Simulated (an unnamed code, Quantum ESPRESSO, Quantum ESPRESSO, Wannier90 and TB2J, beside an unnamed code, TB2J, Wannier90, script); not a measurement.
## TB2J couplings of free-standing triangular V monolayer, spacing 3.216 A against the force theorem without a model

How far can couplings from a Wannier model of free-standing triangular V monolayer, spacing 3.216 A be trusted?

Main program and level: Quantum ESPRESSO, Wannier90 and TB2J, beside the unnamed code; PBE, plane waves, collinear spins.

This account leaves out most program logs.

In doubt: couplings from runs with rigid moments are approximate, which would bear on exchange couplings and what follows from them.

## (1) Set-up

The cell holds 1 atom: 1 V. Its edges and angles: a = 3.216 Å, b = 3.216 Å, c = 14.000 Å, α = 90.0°, β = 90.0°, γ = 120.0°. model lattice. Vacuum lies along c.

 

## (2) The magnetic state

Isotropic couplings come from the two spin channels of a collinear state, so this run has no spin–orbit coupling. It also sets the energy scale for the windows.

Starting order: parallel moments.

File scf.in:

```
&control
  calculation = 'scf', prefix = 'w', outdir = './tmp', pseudo_dir = './pseudo'
/
&system
  ibrav = 0, nat = 1, ntyp = 1
  ecutwfc = 71
  occupations = 'smearing', smearing = 'fd', degauss = 0.003675
  nbnd = 16
  nspin = 2
  starting_magnetization(1) = 0.173
/
&electrons
  conv_thr = 1e-09, mixing_beta = 0.4, mixing_mode = 'plain', electron_maxstep = 100
/
CELL_PARAMETERS angstrom
 3.21600000 0.00000000 0.00000000
 -1.60800000 2.78513800 0.00000000
 0.00000000 0.00000000 14.00000000
ATOMIC_SPECIES
 V 1.0 V.upf
ATOMIC_POSITIONS crystal
 V 0.00000000 0.00000000 0.50000000
K_POINTS automatic
 8 8 1 0 0 0
```

Run with:

```sh
$ OMP_NUM_THREADS=1 mpirun -n 2 pw.x -nk 2 -in scf.in > scf.out
```

This step gave:

- Fermi energy: -1.721 eV
- magnetization: 3.85 μB
- absolute magnetization: 3.85 μB

Spin moment in the sphere by atom:

```csv
atom,spin moment in the sphere (μB)
V1,3.21
```

The run ends ferromagnetic, in the typed pattern.

## (3) States on the Wannier mesh

This interface needs every point of a uniform mesh, without symmetry, and many empty states for the outer window.

File nscf.in:

```
&control
  calculation = 'nscf', prefix = 'w', outdir = './tmp', pseudo_dir = './pseudo', verbosity = 'low'
/
&system
  ibrav = 0, nat = 1, ntyp = 1
  ecutwfc = 71
  occupations = 'smearing', smearing = 'fd', degauss = 0.003675
  nbnd = 45
  nspin = 2
  starting_magnetization(1) = 0.173
  nosym = .true., noinv = .true.
/
&electrons
  conv_thr = 1e-09, mixing_beta = 0.4, mixing_mode = 'plain', electron_maxstep = 100, diago_full_acc = .true.
/
CELL_PARAMETERS angstrom
 3.21600000 0.00000000 0.00000000
 -1.60800000 2.78513800 0.00000000
 0.00000000 0.00000000 14.00000000
ATOMIC_SPECIES
 V 1.0 V.upf
ATOMIC_POSITIONS crystal
 V 0.00000000 0.00000000 0.50000000
K_POINTS crystal
25
 0.0000000000 0.0000000000 0.0000000000 0.04000000
 0.0000000000 0.2000000000 0.0000000000 0.04000000
 0.0000000000 0.4000000000 0.0000000000 0.04000000
 ... (the rest of the uniform mesh)
```

Run with:

```sh
$ OMP_NUM_THREADS=1 mpirun -n 2 pw.x -nk 2 -in nscf.in > nscf.out
```

## (4) The interface to Wannier90, spin up

Overlaps and projections are written for Wannier90; the same call with spin_component = 'down' serves the other channel.

File pw2wan.in:

```
&inputpp
  outdir = './tmp', prefix = 'w', seedname = 'w_up'
  write_mmn = .true., write_amn = .true., spin_component = 'up'
/
```

Run with:

```sh
$ OMP_NUM_THREADS=1 mpirun -n 2 pw2wannier90.x -in pw2wan.in > pw2wannier90_up.out
```

## (5) Wannier90, spin up

The subspace is chosen for smoothness across the zone with the frozen states kept; with no localisation steps the functions are the projections of the trial orbitals on that subspace.

File w_up.win:

```
num_wann = 9
num_bands = 41
exclude_bands = 1-4
dis_win_max = 22.57
dis_froz_max = 1.28
dis_num_iter = 100
dis_conv_tol = 1e-7
dis_mix_ratio = 0.8
num_iter = 0
conv_tol = 1e-6
conv_window = 4
num_print_cycles = 50
guiding_centres = true
write_hr = true
write_xyz = true
begin projections
f=0.000000,0.000000,0.500000:s;p;d
end projections
begin unit_cell_cart
ang
 3.21600000 0.00000000 0.00000000
 -1.60800000 2.78513800 0.00000000
 0.00000000 0.00000000 14.00000000
end unit_cell_cart
begin atoms_frac
V 0.00000000 0.00000000 0.50000000
end atoms_frac
mp_grid = 5 5 1
begin kpoints
 0.0000000000 0.0000000000 0.0000000000
 0.0000000000 0.2000000000 0.0000000000
 0.0000000000 0.4000000000 0.0000000000
 ... (the rest of the uniform mesh)
end kpoints
```

Run with:

```sh
$ OMP_NUM_THREADS=1 mpirun -n 2 wannier90.x w_up > wannier90_up.out
```

Numbers from this step:

| Property | Result |
| --- | --- |
| gauge-invariant spread | 9.171 Å² |
| diagonal spread | 0 Å² |
| off-diagonal spread | 6.017 Å² |
| total spread | 15.19 Å² |

Interpolated by postw90 (geninterp) along a path through the zone, the model misses the run's bands near the Fermi energy by 38 meV r.m.s. (229 meV at most).

## (6) Wannier90, spin down

w_dn.win is the same file as w_up.win; the overlaps are those of the other spin channel.

Run with:

```sh
$ OMP_NUM_THREADS=1 mpirun -n 2 wannier90.x w_dn > wannier90_dn.out
```

Read from the output:

| Property | Result |
| --- | --- |
| gauge-invariant spread | 9.378 Å² |
| diagonal spread | 0 Å² |
| off-diagonal spread | 6.743 Å² |
| total spread | 16.12 Å² |

Interpolated by postw90 (geninterp) along a path through the zone, the model misses the run's bands near the Fermi energy by 34 meV r.m.s. (87 meV at most).

## (7) Couplings by TB2J, mesh 9×9×1

TB2J builds Green's functions from the two spin models and rotates the on-site exchange splitting of each magnetic atom.

Run with:

```sh
$ OMP_NUM_THREADS=1 wann2J.py --posfile POSCAR --efermi -1.7207 --kmesh 9 9 1 --elements V --prefix_up w_up --prefix_down w_dn --emin -5.4 --nz 60 --rcut 8 --np 1 --output_path TB2J_results > tb2j.out
```

exchange.out, its first lines:

```text
==========================================================================================
Information:
Exchange parameters generated by TB2J 0.9.22
 Input from collinear Wannier90 data.
 Tight binding data from ./.
 Prefix of wannier function files:w_up and w_dn.
Warning: Please check if the noise level of Wannier function Hamiltonian to make sure it is much smaller than the exchange values.

Wannier90 WS interpolation: global ndegen Wigner-Seitz weights (scheme 1).

==========================================================================================
Cell (Angstrom):
3.21600000  0.00000000  0.00000000
-1.60800000  2.78513800  0.00000000
0.00000000  0.00000000  14.00000000

==========================================================================================
Atoms:
(Note: charge and magmoms only count the wannier functions.)
Atom number        x             y             z       w_charge  w_magmom
V1              0.00000000    0.00000000    7.00000000    4.8451    3.9146
Total                                                     4.8451    3.9146

==========================================================================================
Orbitals used in decomposition:
The name of the orbitals for the decomposition:
V1 : ['orb_1', 'orb_2', 'orb_3', 'orb_4', 'orb_5', 'orb_6', 'orb_7', 'orb_8', 'orb_9']

==========================================================================================
Exchange:
    i      j          R        J_iso(meV)          vector          distance(A)
----------------------------------------------------------------------------------------
   V1    V1    ( -1,   0,   0) 16.1281   (-3.216,  0.000,  0.000)  3.216
J_iso: 16.1281
Combined J tensor (meV) [J = Jiso*I + DMI_antisymmetric + Jani_symmetric]:
[[16.128  0.     0.   ]
 [ 0.    16.128  0.   ]
 [ 0.     0.    16.128]]
----------------------------------------------------------------------------------------
   V1    V1    (  1,   0,   0) 16.1281   ( 3.216,  0.000,  0.000)  3.216
J_iso: 16.1281
Combined J tensor (meV) [J = Jiso*I + DMI_antisymmetric + Jani_symmetric]:
[[16.128  0.     0.   ]
 [ 0.    16.128  0.   ]
 [ 0.     0.    16.128]]
----------------------------------------------------------------------------------------
   V1    V1    ( -1,  -1,   0) 14.4211   (-1.608, -2.785,  0.000)  3.216
J_iso: 14.4211
Combined J tensor (meV) [J = Jiso*I + DMI_antisymmetric + Jani_symmetric]:
[[14.421  0.     0.   ]
 [ 0.    14.421  0.   ]
 [ 0.     0.    14.421]]
----------------------------------------------------------------------------------------
   V1    V1    (  0,  -1,   0) 14.4211   ( 1.608, -2.785,  0.000)  3.216
J_iso: 14.4211
Combined J tensor (meV) [J = Jiso*I + DMI_antisymmetric + Jani_symmetric]:
[[14.421  0.     0.   ]
 [ 0.    14.421  0.   ]
 [ 0.     0.    14.421]]
----------------------------------------------------------------------------------------
```

## (8) The force theorem without a model

The same theorem can be summed over the plane-wave states with the whole exchange field, which needs no model and serves as the reference.

File input.yaml:

```yaml
crystal:
  lattice:
    - [3.216, 0.0, 0.0]
    - [-1.608, 2.785138, 0.0]
    - [0.0, 0.0, 14.0]
  atoms:
    - { symbol: V, position: [0.0, 0.0, 0.5], spin: 1.5 }
magnetization:
  spin_polarized: true
kpoints:
  mp_grid: { grid: [8, 8, 1] }
scf:
  occupations: { method: fermi_dirac, width: 0.1 }
  max_iter: 120
hamiltonian:
  xc: pbe
output:
  eigenstates:
    nscf_kmesh: { grid: [9, 9, 1] }
    top_band: c19
    exchange_couplings: { magnetic: [{ species: V }], moments: rigid }
```

Run with:

```sh
$ dft run input.yaml --threads 2 --pin off --max-ram 5120MiB --backend cpu --events-out ev --progress --plain --runs-dir out
```

The job ended after 3.4 s (2 threads; peak memory 0.38 GiB; 6 s of CPU time).

Both sets by shell (meV; means, or a range where the pairs of a shell differ clearly):

```csv
pair,distance (Å),pairs,TB2J,without a model
V-V,3.216,6,14.4 to 16.1,0.366
V-V,5.570,6,4.06 to 4.64,11.4
```

## (9) Results

| Quantity | Value |
| --- | --- |
| J of V-V at 5.570 Å, TB2J (E = −Σ J e·e, ordered pairs) | 4.06 to 4.64 meV |
| J of V-V at 5.570 Å, without a model | 11.4 meV |
| r.m.s. difference over the listed pairs | 143 % of the reference |

**Reading.** For the strongest shell of the reference, V-V at 5.570 Å, TB2J gives 4.06 to 4.64 meV and the sum without a model 11.4 meV; over all listed pairs the two differ by 143 % of the reference (r.m.s.). The TB2J set is so far off that it can't be used. TB2J takes the on-site part of the exchange splitting and leaves out spin-dependent hoppings, so its couplings hang on the Wannier functions; known faults of TB2J with misplaced Wannier centres can add to a miss. The reference is free of that choice, but its convergence in the mesh wasn't tested. Potentials (norm-conserving and PAW), meshes and smearings (0.05 and 0.1 eV) differ too, and the largest site moments are 3.21 and 3.17 μB. Both rotate rigid moments at a frozen potential, which can miss size and sign. The typed state was kept; it was not shown to be the lowest, and a real sample may order otherwise.

[Logs and program files are shortened in this print: banners, set-up blocks, solver, clock and traceback lines can be left out without a mark of their own.]

[Logs are printed without paths, hosts, clocks, repeated set-up lines and the standing remarks that a program may print on its own settings, such as how far it seeks lower states.]

[Hosts, paths, dates, database ids (printed as entryN), source tags and the programs' standing remarks are cut or masked in the printed files.]

[Where a cell is said to come from a database of computed structures, the database is the Materials Project.]

[Lattice constants of own cells that a recipe calls measured were typed without a cited source.]

[This study's Quantum ESPRESSO runs used version 7.5.]
